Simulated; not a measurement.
# Scatterers in a linear Pt chain

Aim: how strongly do single defects scatter electrons in this chain?

Method: DFT PBE, plane waves, PAW; relaxation of a chain's period, in the first sound run; inputs show where later runs differ.

**1. Set-up**

The cell holds 1 atom: 1 Pt. Cell: a = 7.500 Å, b = 7.500 Å, c = 2.530 Å, α = 90.0°, β = 90.0°, γ = 90.0°. Vacuum lies along a and b. The structure's axis is c.

**2. The relaxed wire**

Band widths follow the bond lengths, so the chain is relaxed first. The atoms and the third cell vector are free; the box across stays fixed as vacuum. Moments are seeded so that a magnetic state can form if it lies lower. A Fermi-Dirac smearing is set since the result may be a metal. The pressure printed is a third of the stress's trace over the whole box, vacuum included; only the stress along the axis is relaxed.

input.yaml reads:

```yaml
crystal:
  lattice:
    - [7.5, 0.0, 0.0]
    - [0.0, 7.5, 0.0]
    - [0.0, 0.0, 2.5296]
  atoms:
    - { symbol: Pt, position: [0.5, 0.5, 0.0], spin: 0.6 }
magnetization:
  spin_polarized: true
kpoints:
  mp_grid: { grid: [1, 1, 32] }
scf:
  occupations: { method: fermi_dirac, width: 0.05 }
hamiltonian:
  xc: pbe
relax:
  cell: { fix: [a, b, alpha, beta, gamma] }
  max_steps: 60
```

Run with:

```
dft run input.yaml --threads 4 --pin off --max-ram 8192MiB --backend cpu --events-out ev --progress --plain --runs-dir out
```

Numbers of over 12 decimals in the logs are rounded to 6 here.

What it wrote:

```text
Engine: dft, aarch64-unknown-linux-gnu
Pseudopotentials: kind: paw
Pseudopotential: Pt, paw, valence charge 18, recommended cutoff 420 eV (normal), Pt.paw
Functional definition: PBE
  parameter kappa = 0.804
  parameter beta = 0.066725
  exchange = pbe_x(kappa = kappa, mu = beta*pi^2/3)
  correlation = pbe_c(beta = beta)
Crystal: 1 atoms, lattice volume = 142.290 Å³
Basis set: ecut = 420 eV, 2777 PW (Γ), exchange–correlation on 108×108×36 points (8 copies of the dense FFT grid, shifted against one another)
Bands: 14, of which v1, the nominal top of the filled ones, is band 9 counted from 1 (8 counted from 0)
Symmetry: 16 space group operations
Space group: P4/mmm (ITA 123), of the structure as read, at distance tolerance 5.2e-5 Å
Magnetic group: BNS 123.339 (UNI 999), of the structure as read, at distance tolerance 5.2e-5 Å
k-points: 17 of 32
Non-local potential: Pt, projectors of the file, l = 0: 3, l = 1: 2, l = 2: 2, l = 3: 1
PAW form: soft (Blöchl's): semilocal exchange-correlation on the pseudo side does not see the compensation charge
PAW one-centre angular grid: Pt, 590 points (default); XC on 64 Gauss nodes
Initial density: superposition of atomic densities (neutral atoms: chi_scale 0, normalization atom)
Starting moments: Σ|m| = 0.6 μB on 1 of 1 site
Initial wavefunctions: pseudopotential atomic-orbital guess
Functional: x = pbe(κ = 0.804, μ = 0.219515), c = pbe(β = 0.066725)
iter 1 solved again at ethr=2.84e-3 eV; its pass at ethr=3.10e-3 eV (dr2=5.10e-1 eV) is discarded
SCF iter   1: F=—  HF=-12520.005916 eV  |F-HF|=—  |Δ(HF+E_count)|=         —  Δρ=1.17e-2 (↑1.13e-2 ↓1.17e-2)  dr2=5.11e-1  dr2_m=6.74e-3  M=0.564 μB ∫|m|=0.564 μB  β_m=0.30  ethr=2.84e-3  ⟨swp⟩=1.0  Hψ=3062  notcnv=0
Mixer restart at iter 1: flushing history
preconditioner: auto → LDOS  [metal: Δε(μ)=0.104 eV  Ē_g=7.377 eV  σ=0.050 eV  W_gap=0.46  n_scr=20 (ndim 8)  ℏωp=9.8 eV  f_vac=0.709  D(μ)=3.51/eV (n_scr^D=20)]
spin=Collinear: LDOS preconditioning applied to the charge; magnetization (m = ρ↑ − ρ↓) channel mixes plain (no charge-response kernel on spin).
SCF iter   2: F=—  HF=-12520.052017 eV  |F-HF|=—  |Δ(HF+E_count)|=   4.61e-2  Δρ=7.44e-3 (↑6.92e-3 ↓7.44e-3)  dr2=1.62e-1  dr2_m=4.71e-3  M=0.541 μB ∫|m|=0.542 μB  β_m=0.50  ethr=2.84e-3  ⟨swp⟩=2.1  Hψ=628  notcnv=0
SCF iter   3: F=—  HF=-12520.189926 eV  |F-HF|=—  |Δ(HF+E_count)|=         —  Δρ=5.05e-3 (↑4.55e-3 ↓5.05e-3)  dr2=8.17e-3  dr2_m=2.39e-2  M=0.285 μB ∫|m|=0.285 μB  β_m=0.50  ethr=9.01e-4  ⟨swp⟩=2.2  Hψ=970  notcnv=0
Mixer restart at iter 3: flushing history
SCF iter   4: F=—  HF=-12520.203514 eV  |F-HF|=—  |Δ(HF+E_count)|=   1.36e-2  Δρ=3.54e-3 (↑3.54e-3 ↓3.32e-3)  dr2=2.19e-3  dr2_m=1.35e-2  M=0.219 μB ∫|m|=0.219 μB  β_m=0.70  ethr=4.54e-5  ⟨swp⟩=2.8  Hψ=936  notcnv=0  defer=7
SCF iter   5: F=—  HF=-12520.213314 eV  |F-HF|=—  |Δ(HF+E_count)|=   9.80e-3  Δρ=1.09e-3 (↑6.78e-4 ↓1.09e-3)  dr2=6.82e-4  dr2_m=8.23e-4  M=0.088 μB ∫|m|=0.088 μB  β_m=0.75  ethr=1.22e-5  ⟨swp⟩=2.0  Hψ=943  notcnv=0  defer=8
SCF iter   6: F=—  HF=-12520.213350 eV  |F-HF|=—  |Δ(HF+E_count)|=   3.67e-5  Δρ=5.56e-4 (↑3.57e-4 ↓5.56e-4)  dr2=3.39e-5  dr2_m=2.53e-4  M=0.048 μB ∫|m|=0.048 μB  β_m=0.88  ethr=3.79e-6  ⟨swp⟩=2.1  Hψ=830  notcnv=0  defer=10
SCF iter   7: F=—  HF=-12520.213654 eV  |F-HF|=—  |Δ(HF+E_count)|=   3.04e-4  Δρ=1.55e-4 (↑1.05e-4 ↓1.55e-4)  dr2=1.95e-5  dr2_m=1.59e-5  M=0.012 μB ∫|m|=0.012 μB  β_m=0.87  ethr=1.89e-7  ⟨swp⟩=2.0  Hψ=865  notcnv=0  defer=10
SCF iter   8: F=—  HF=-12520.213621 eV  |F-HF|=—  |Δ(HF+E_count)|=   3.32e-5  Δρ=3.61e-5 (↑2.57e-5 ↓3.61e-5)  dr2=1.06e-6  dr2_m=8.58e-7  M=0.003 μB ∫|m|=0.003 μB  β_m=0.94  ethr=1.08e-7  ⟨swp⟩=2.0  Hψ=695  notcnv=0  defer=10
SCF iter   9: F=—  HF=-12520.213625 eV  |F-HF|=—  |Δ(HF+E_count)|=   4.54e-6  Δρ=1.50e-5 (↑7.51e-6 ↓1.50e-5)  dr2=1.43e-7  dr2_m=9.75e-8  M=0.001 μB ∫|m|=0.001 μB  β_m=0.91  ethr=5.86e-9  ⟨swp⟩=2.0  Hψ=752  notcnv=0  defer=10
SCF iter  10: F=—  HF=-12520.213626 eV  |F-HF|=—  |Δ(HF+E_count)|=   1.77e-7  Δρ=3.03e-6 (↑3.03e-6 ↓2.19e-6)  dr2=3.77e-9  dr2_m=6.88e-9  M=0.000 μB ∫|m|=0.000 μB  β_m=0.96  ethr=7.96e-10  ⟨swp⟩=2.1  Hψ=748  notcnv=0  defer=10
SCF iter  11: F=—  HF=-12520.213626 eV  |F-HF|=—  |Δ(HF+E_count)|=   1.20e-8  Δρ=3.99e-7 (↑3.99e-7 ↓3.68e-7)  dr2=2.04e-10  dr2_m=1.71e-10  M=0.000 μB ∫|m|=0.000 μB  β_m=0.98  ethr=2.10e-11  ⟨swp⟩=2.0  Hψ=788  notcnv=0  defer=10
SCF iter  12: F=-12520.213626 eV  HF=-12520.213626 eV  |F-HF|=1.82e-12  |Δ(HF+E_count)|=  2.20e-10  Δρ=9.66e-8 (↑5.91e-8 ↓9.66e-8)  dr2=7.44e-12  dr2_m=4.02e-12  M=-0.000 μB ∫|m|=0.000 μB  ethr=1.13e-12  ⟨swp⟩=1.0  Hψ=1378  notcnv=0
WARN: the starting moments were not kept: the SCF closed with an absolute magnetisation of 2.9e-6 μB, where they sum to 0.6 μB in size (1 site). That is at most 0.1 of that sum. Measured as dr2_m measures the in/out step, that magnetisation stands 3.3e-12 eV from none, at or under the dr2_threshold of 1.0e-7 eV: it is no larger than a step whose dr2_m would equal this threshold. The system may hold no moment; this SC [...]
SCF 1 converged in 12 iterations: F = -12520.213626 eV  dr2 = 7.44e-12
  greatest PAW one-centre occupation: 1.000 electrons in one spin orbital (limit 2), on the Pt atom at site 0 (counted from 0), in its partial waves of l = 0
relax step   1: F+E_penalty+E_count = -12520.21362560 eV  Δ(F+E_penalty+E_count) = +0.000e0 eV  max|allowed force component| = 0.000e0 eV/Å  Δτ_max = 0.0000 Å  P = -1.938 GPa  Ω = 142.290 Å³  fix = [a, b, alpha, beta, gamma]  reactions: a -0.103, b -0.103 GPa  (12 SCF iters, dr2 threshold 1.00e-7 eV, accepted)
Crystal: 1 atoms, lattice volume = 135.353 Å³
Basis set: ecut = 420 eV, 2625 PW (Γ), exchange–correlation on 108×108×36 points (8 copies of the dense FFT grid, shifted against one another)
Initial density: handed on by an earlier stage of this run
Starting moments: Σ|m| = 0.6 μB on 1 of 1 site; this step starts from the density that it was given
Initial wavefunctions: those handed on with the density
iter 1 solved again at ethr=2.70e-5 eV; its pass at ethr=3.10e-3 eV (dr2=4.86e-3 eV) is discarded
SCF iter   1: F=—  HF=-12520.399094 eV  |F-HF|=—  |Δ(HF+E_count)|=         —  Δρ=1.53e-3 (↑1.53e-3 ↓1.12e-3)  dr2=4.72e-3  dr2_m=1.10e-4  M=0.021 μB ∫|m|=0.021 μB  β_m=0.65  ethr=2.70e-5  ⟨swp⟩=1.6  Hψ=3393  notcnv=0
preconditioner: auto → LDOS  [metal: Δε(μ)=0.053 eV  Ē_g=7.984 eV  σ=0.050 eV  W_gap=0.24  n_scr=8 (ndim 8)  ℏωp=10.1 eV  f_vac=0.710  D(μ)=1.68/eV (n_scr^D=8)]
[...]
iter 6 did not close the SCF: its close was put off for a magnetic moment that had not settled (scf_convergence_deferred on its scf_iter line)
SCF iter   6: F=-12520.409228 eV  HF=-12520.409228 eV  |F-HF|=6.71e-9  |Δ(HF+E_count)|=   4.08e-8  Δρ=1.72e-6 (↑1.72e-6 ↓1.29e-6)  dr2=1.00e-9  dr2_m=2.29e-9  M=0.000 μB ∫|m|=0.000 μB  β_m=0.90  ethr=5.56e-10  ⟨swp⟩=2.1  Hψ=1579  notcnv=0
iter 7 did not close the SCF: its close was put off for a magnetic moment that had not settled (scf_convergence_deferred on its scf_iter line)
SCF iter   7: F=-12520.409228 eV  HF=-12520.409228 eV  |F-HF|=3.46e-11  |Δ(HF+E_count)|=   8.11e-9  Δρ=1.98e-7 (↑1.68e-7 ↓1.98e-7)  dr2=2.00e-11  dr2_m=2.86e-11  M=0.000 μB ∫|m|=0.000 μB  β_m=0.95  ethr=5.58e-12  ⟨swp⟩=1.0  Hψ=1411  notcnv=0
SCF iter   8: F=-12520.409228 eV  HF=-12520.409228 eV  |F-HF|=5.46e-12  |Δ(HF+E_count)|=  4.73e-11  Δρ=3.96e-8 (↑3.96e-8 ↓1.89e-8)  dr2=1.30e-12  dr2_m=6.59e-13  M=0.000 μB ∫|m|=0.000 μB  ethr=1.00e-12  ⟨swp⟩=1.0  Hψ=1108  notcnv=0
the starting moments were not kept: the SCF closed with an absolute magnetisation of 1.3e-6 μB, where they sum to 0.6 μB in size (1 site). That is at most 0.1 of that sum. Measured as dr2_m measures the in/out step, that magnetisation stands 7.5e-13 eV from none, at or under the dr2_threshold of 1.0e-7 eV: it is no larger than a step whose dr2_m would equal this threshold.
SCF 3 converged in 8 iterations: F = -12520.409228 eV  dr2 = 1.30e-12
relax step   3: F+E_penalty+E_count = -12520.40922775 eV  Δ(F+E_penalty+E_count) = -1.225e-2 eV  max|allowed force component| = 0.000e0 eV/Å  Δτ_max = 0.0000 Å  P = +0.614 GPa  Ω = 130.138 Å³  energy of the carried Pulay correction = +1.420e-3 eV  fix = [a, b, alpha, beta, gamma]  reactions: a -0.103, b -0.103 GPa  (8 SCF iters, dr2 threshold 1.00e-7 eV, accepted)
[...]
relax step   4: F+E_penalty+E_count = -12520.42194182 eV  Δ(F+E_penalty+E_count) = -1.271e-2 eV  max|allowed force component| = 0.000e0 eV/Å  Δτ_max = 0.0000 Å  P = -0.081 GPa  Ω = 132.273 Å³  energy of the carried Pulay correction = +1.169e-3 eV  fix = [a, b, alpha, beta, gamma]  reactions: a -0.104, b -0.104 GPa  (7 SCF iters, dr2 threshold 1.00e-7 eV, accepted)
Basis set: ecut = 420 eV, 2583 PW (Γ), exchange–correlation on 108×108×32 points (8 copies of the dense FFT grid, shifted against one another)
Initial wavefunctions: pseudopotential atomic-orbital guess (no wavefunctions were taken with the density)
iter 1 solved again at ethr=3.65e-7 eV; its pass at ethr=3.10e-3 eV (dr2=6.57e-5 eV) is discarded
SCF iter   1: F=—  HF=-12520.420653 eV  |F-HF|=—  |Δ(HF+E_count)|=         —  Δρ=7.94e-5 (↑7.94e-5 ↓7.94e-5)  dr2=6.37e-6  dr2_m=1.66e-11  M=-0.000 μB ∫|m|=0.000 μB  β_m=0.65  ethr=3.65e-7  ⟨swp⟩=3.2  Hψ=3826  notcnv=0
preconditioner: auto → LDOS  [metal: Δε(μ)=0.084 eV  Ē_g=8.251 eV  σ=0.050 eV  W_gap=0.37  n_scr=8 (ndim 8)  ℏωp=10.2 eV  f_vac=0.711  D(μ)=1.55/eV (n_scr^D=8)]
spin=Collinear: LDOS preconditioning applied to the charge; magnetization (m = ρ↑ − ρ↓) channel mixes plain (no charge-response kernel on spin).
SCF iter   2: F=—  HF=-12520.420658 eV  |F-HF|=—  |Δ(HF+E_count)|=   5.02e-6  Δρ=2.55e-5 (↑2.55e-5 ↓2.55e-5)  dr2=4.89e-7  dr2_m=3.78e-12  M=-0.000 μB ∫|m|=0.000 μB  β_m=0.57  ethr=3.54e-8  ⟨swp⟩=2.2  Hψ=775  notcnv=0
SCF iter   3: F=—  HF=-12520.420659 eV  |F-HF|=—  |Δ(HF+E_count)|=   6.06e-7  Δρ=6.44e-6 (↑6.44e-6 ↓6.43e-6)  dr2=4.00e-8  dr2_m=8.86e-13  M=-0.000 μB ∫|m|=0.000 μB  β_m=0.73  ethr=2.72e-9  ⟨swp⟩=2.3  Hψ=690  notcnv=0
SCF iter   4: F=—  HF=-12520.420659 eV  |F-HF|=—  |Δ(HF+E_count)|=   1.24e-7  Δρ=9.43e-7 (↑9.42e-7 ↓9.43e-7)  dr2=2.40e-9  dr2_m=1.07e-13  M=-0.000 μB ∫|m|=0.000 μB  β_m=0.69  ethr=2.22e-10  ⟨swp⟩=2.1  Hψ=660  notcnv=0
SCF iter   5: F=—  HF=-12520.420659 eV  |F-HF|=—  |Δ(HF+E_count)|=   5.64e-9  Δρ=2.45e-7 (↑2.38e-7 ↓2.45e-7)  dr2=1.65e-10  dr2_m=3.50e-14  M=-0.000 μB ∫|m|=0.000 μB  β_m=0.67  ethr=1.33e-11  ⟨swp⟩=2.6  Hψ=794  notcnv=0
SCF iter   6: F=—  HF=-12520.420659 eV  |F-HF|=—  |Δ(HF+E_count)|=   4.86e-8  Δρ=3.34e-8 (↑3.20e-8 ↓3.34e-8)  dr2=1.19e-12  dr2_m=6.02e-15  M=-0.000 μB ∫|m|=0.000 μB  β_m=0.72  ethr=1.00e-12  ⟨swp⟩=2.3  Hψ=752  notcnv=0
SCF iter   7: F=-12520.420659 eV  HF=-12520.420659 eV  |F-HF|=1.82e-12  |Δ(HF+E_count)|=  1.82e-12  Δρ=7.46e-9 (↑7.46e-9 ↓6.78e-9)  dr2=1.30e-13  dr2_m=5.31e-16  M=-0.000 μB ∫|m|=0.000 μB  ethr=1.00e-12  ⟨swp⟩=3.8  Hψ=1808  notcnv=0
the starting moments were not kept: the SCF closed with an absolute magnetisation of 3.7e-8 μB, where they sum to 0.6 μB in size (1 site). That is at most 0.1 of that sum. Measured as dr2_m measures the in/out step, that magnetisation stands 6.4e-16 eV from none, at or under the dr2_threshold of 1.0e-11 eV: it is no larger than a step whose dr2_m would equal this threshold.
SCF 5 converged in 7 iterations: F = -12520.420659 eV  dr2 = 1.30e-13
relax step   5: F+E_penalty+E_count = -12520.42065865 eV  Δ(F+E_penalty+E_count) = +1.283e-3 eV  max|allowed force component| = 0.000e0 eV/Å  Δτ_max = 0.0000 Å  P = -0.081 GPa  Ω = 132.273 Å³  fix = [a, b, alpha, beta, gamma]  reactions: a -0.102, b -0.102 GPa  stress off target by 3.75e-2 GPa on what of the cell is left free  SCF on the basis re-selected at this cell (its energy is not comparable with the rows above)  (7 SCF iters)
basis re-selected at this cell: Δ(F+E_penalty+E_count) = +1.283e-3 eV, ΔP = +0.001 GPa vs the last step (what re-selecting the basis moved, of the pressure what is left beyond the Pulay correction that the steps carried, after the strain that the cell walked since its last selection, with what the two solves' SCF thresholds leave and, on support functions, any second-order correction that the steps lacked; it is no measure of the basis error at this ecutwfc). The dense FFT grid was sized anew with the basis: this SCF ran on 54×54×16 points, the steps before it on 54×54×18, so part of this shift can come from that change (see relax.cell in the input reference). [rest of the remark cut]
SCF converged after 7 iterations
Magnetization: -0.0000 μB (9.0000 up, 9.0000 down)
Absolute magnetization: 0.0000 μB (∫|ρ↑−ρ↓|, with the PAW one-centre terms)
Spin contamination: 0.0000 ħ² per cell (⟨S²⟩ above its minimum at these occupations)
Per-site moments (μB) at R_I (Å): [(-2.701743260062344e-8, 0.970000)]
Free energy (F): -12520.420659 eV
Harris-Foulkes:  -12520.420659 eV  (|F-HF|=1.82e-12)
Internal energy: -12520.408357 eV  (E = F + TS)
E sigma→0 (E₀):  -12520.414508 eV
Entropy (-TS):   -0.012301 eV (-12.301 meV/atom)
Fermi energy:    -2.799117 eV
--- Per-component energies (eV) ---
  E_band       = -575.901414
  E_kinetic    = 636.562105
  E_local      = -5406.788342  (includes V_loc(G=0)·N_el)
  E_nonlocal   = 201.842073
  E_hartree    = 2291.274949
  E_xc         = -259.005856
  E_vxc        = -298.766165  (∫ρ·V_xc dr)
  E_paw        = -9455.307257  (= ΣΔE_a)
  E_vpaw       = -291.301165  (= ΣTr[D̂ρ^β])
  E_aug_tail   = 0.000199  (compensation charges beyond the density's cutoff)
  E_ewald      = -528.986228
  E_smearing   = -0.012301  (= −TS)
  E_closure    = 0.000000  (closes the sum)
  Σ components = -12520.420659   (vs F -12520.420659, Δ=0.00e0)
--- Forces (eV/Å), atoms counted from 1 ---
  atom   1  Pt     0.00000000     0.00000000     0.00000000
  max |Σ_I F_I| component: 2.02e-28 eV/Å
--- Stress (GPa, compression-positive) ---
       -0.102381       0.000000       0.000000
        0.000000      -0.102381       0.000000
        0.000000       0.000000      -0.037548
  P = ⅓ Tr σ = -0.0808 GPa (-0.808 kbar)
--- Relaxed structure (4 steps of the walk, 4 accepted, 1 SCFs on fresh bases) ---
  F+E_penalty+E_count = -12520.42065865 eV   max|allowed force component| = 0.000e0 eV/Å   (the final SCF, on the basis selected at the relaxed cell)
  cell:  # Å, volume = 132.2728 Å³
    - [7.5, 0.0, 0.0]
    - [0.0, 7.5, 0.0]
    - [0.0, 0.0, 2.351516]
  atoms:
    - { symbol: Pt, position: [0.5, 0.5, 0.0] }
```

It took 12 s on 4 threads of Arm Neoverse N1, shared host; peak memory 0.4 GiB; 42 s of CPU time.

Step by step:

```tsv
step	energy less that of the first step (eV)	largest force component (eV/Å)	pressure (GPa)	volume (Å³)
1	0.0000	0.0000	-1.94	142.29
2	-0.1833	0.0000	-0.87	135.35
3	-0.1956	0.0000	0.61	130.14
4	-0.2083	0.0000	-0.08	132.27
5*	-0.2070	0.0000	-0.08	132.27
```

Relaxation steps marked * repeat the geometry before them on a plane-wave basis chosen anew for their cell, so energy and pressure can jump there.

```tsv
cell as run	before	after	change
c (Å)	2.530	2.352	-7.0 %
```

Final coordinates:

```
Pt
1.0
     7.50000    0.00000    0.00000
     0.00000    7.50000    0.00000
     0.00000    0.00000    2.35152
Pt
1
Cartesian
  3.7500 3.7500 0.0000
```

This step gave:

```yaml
energy_at_zero_smearing: -12520.4145 eV
cell_length_along_the_wire: 2.352 Å
```

The cell's length comes to 2.352 Å with no moment.

**3. The perfect wire**

This step: DFT PBE, plane waves, PAW; channels and complex bands of a perfect chain.

At the relaxed period the Bloch states of the perfect chain are found at each energy: those that move forward count the open channels, and those that decay describe how a disturbance dies away inside the wire itself. An energy step of 0.035 eV is under the 0.039 eV that the program asks for its thermal average at 300 K.

input.yaml reads:

```yaml
crystal:
  lattice:
    - [7.5, 0.0, 0.0]
    - [0.0, 7.5, 0.0]
    - [0.0, 0.0, 2.3515161833]
  atoms:
    - { symbol: Pt, position: [0.5, 0.5, 0.0] }
kpoints:
  mp_grid: { grid: [1, 1, 35] }
scf:
  occupations: { method: fermi_dirac, width: 0.05 }
hamiltonian:
  xc: pbe
output:
  transmission:
    e_range: [-2, 2]
    de: 0.035
    kmesh: [1, 1]
    reduced_basis: true
    leads: [[0, 0]]
```

What it wrote:

```text
[...]
Crystal: 1 atoms, lattice volume = 132.273 Å³
Basis set: ecut = 420 eV, 2583 PW (Γ)
Bands: 13, of which v1, the nominal top of the filled ones, is band 9 counted from 1 (8 counted from 0)
Symmetry: 16 space group operations
[...]
k-points: 18 of 35
[...]
SCF iter   1: F=—  HF=-12520.418132 eV  |F-HF|=—  |Δ(HF+E_count)|=         —  Δρ=6.11e-3  dr2=2.49e-2  ethr=1.77e-3  ⟨swp⟩=5.9  Hψ=1342  notcnv=0
[...]
SCF iter   6: F=-12520.422382 eV  HF=-12520.422382 eV  |F-HF|=4.74e-9  |Δ(HF+E_count)|=   2.02e-7  Δρ=2.83e-6  dr2=1.14e-8  ethr=5.56e-10  ⟨swp⟩=3.6  Hψ=888  notcnv=0
SCF 1 converged in 6 iterations: F = -12520.422382 eV  dr2 = 1.14e-8
[...]
transmission: 3 of 18 steps passed
transmission: 6 of 18 steps passed
[...]
transmission: 18 of 18 steps passed
SCF converged after 6 iterations
Free energy (F): -12520.422382 eV
[...]
Internal energy: -12520.413463 eV  (E = F + TS)
E sigma→0 (E₀):  -12520.417922 eV
Entropy (-TS):   -0.008919 eV (-8.919 meV/atom)
Fermi energy:    -2.840839 eV
[...]
--- Band table (eV; the first three rows and the last of 18) ---
  k-point 0: bands = [... 5 lower, -4.5981, -4.4214, -4.4169, -1.9182, -1.9182, 0.7722, 0.7722, 2.7580]
  k-point 1: bands = [... 5 lower, -4.5822, -4.4132, -4.4087, -2.0100, -2.0100, 0.8471, 0.8471, 2.7793]
  k-point 2: bands = [... 5 lower, -4.5347, -4.3887, -4.3844, -2.2584, -2.2584, 1.0470, 1.0470, 2.8434]
  k-point 17: bands = [... 5 lower, -6.9698, -3.2877, -3.2868, -2.4869, 2.2821, 6.5240, 7.5659, 7.5659]
--- Transmission ---
  basis      : 497 plane waves across, 3 finite elements along
  points     : 1, standing for a mesh of 1 x 1
  filling    : by the input's occupations and mesh, since the crystals that have channels conduct as metals do. If one of these is a semiconductor, that mesh has misplaced its level
  energies   : 115 from -2.000000 to 1.990000 eV about the Fermi level, 0.035000 eV apart; the leads are filled to 0.000000 eV, and channels, transmission and decay are at -0.005000 eV
  crystal 0  : Pt1, at the sites [0, 0], period 2.3515 Å: whole cells are its period
    offset         : up to 0.0000 Å between an atom of the period and one for which it stands
    filled         : 24.9 meV under the level at which it is neutral
    channels       : 4.000000e0 a spin
    conductance    : 5.5098e14 S/m² at 300 K; may be off by some 0.0 % by where its bands' edges are placed, 0.0 % from the distance to neutral
```

Wall time 12 s (4 threads); peak memory 0.41 GiB.

This step gave:

```
energy at zero smearing                                  : -12520.4179 eV
channels at the energy nearest the Fermi level, one spin : 4
conductance of the lead as this run defines it           : 4.000 G₀
band gap                                                 : 0 eV
```

Open channels of the lead, one spin against energy, zero at the Fermi level:

```tsv
energy (eV)	open channels of the lead, one spin
-2.000	3
-1.895	3
-1.790	3
-1.685	4
-1.615	4
-1.510	6
-1.405	6
-1.300	6
-1.195	6
-1.090	6
-0.985	6
-0.915	6
-0.810	6
-0.705	6
-0.600	6
-0.495	6
-0.390	4
-0.285	4
-0.215	4
-0.110	4
-0.005	4
0.100	4
0.205	4
0.310	4
0.415	3
0.485	3
0.590	3
0.695	3
0.800	3
0.905	3
1.010	1
1.115	1
1.185	1
1.290	1
1.395	1
1.500	1
1.605	1
1.710	1
1.815	1
1.885	1
```

The slowest values at each energy, most degenerate partners merged, listed up to 1.5 1/Å. The Im kz of the slowest decaying states by energy, zero at the Fermi level:

```tsv
energy (eV)	decay 1 (Å⁻¹)	decay 2 (Å⁻¹)	decay 3 (Å⁻¹)	decay 4 (Å⁻¹)
-2.0000	0.297	0.522	0.526	1.42
-1.7550	0.345	0.350	1.40	1.41
-1.5100	1.38	1.39	-	-
-1.2650	1.35	1.36	-	-
-0.9850	1.33	1.33	1.48	-
-0.7400	1.30	1.31	1.46	-
-0.4950	1.28	1.28	1.44	-
-0.2500	0.321	0.321	1.26	1.26
-0.0050	0.465	0.465	1.23	1.23
0.2400	0.561	0.561	1.20	1.21
0.4850	0.151	0.633	0.633	1.18
0.7650	0.268	0.698	0.698	1.14
1.0100	0.0724	0.335	0.745	0.745
1.2550	0.135	0.387	0.784	0.784
1.5000	0.170	0.429	0.818	0.818
1.7450	0.192	0.464	0.848	0.848
```

By hand: the program gives 5.5098 × 10^14 S/m² over the cell's cross-section of 56.25 Å² = 5.625 × 10^-19 m², so one cell conducts 3.099 × 10^-4 S. Divided by G0 = 2e²/h = 7.748 × 10^-5 S this is 4.00 G0, a resistance of 3.23 kΩ.

At the computed energy nearest the Fermi level there are 4 channels a spin, and the thermal average gives 4.00 G₀.

(Part 1 of 4 ends here.)

[Logs are printed without paths, hosts, clocks, repeated set-up lines and the standing remarks that a program may print on its own settings, such as how far it seeks lower states.]

[Hosts, paths, dates, database ids (printed as entryN), source tags and the programs' standing remarks are cut or masked in the printed files.]
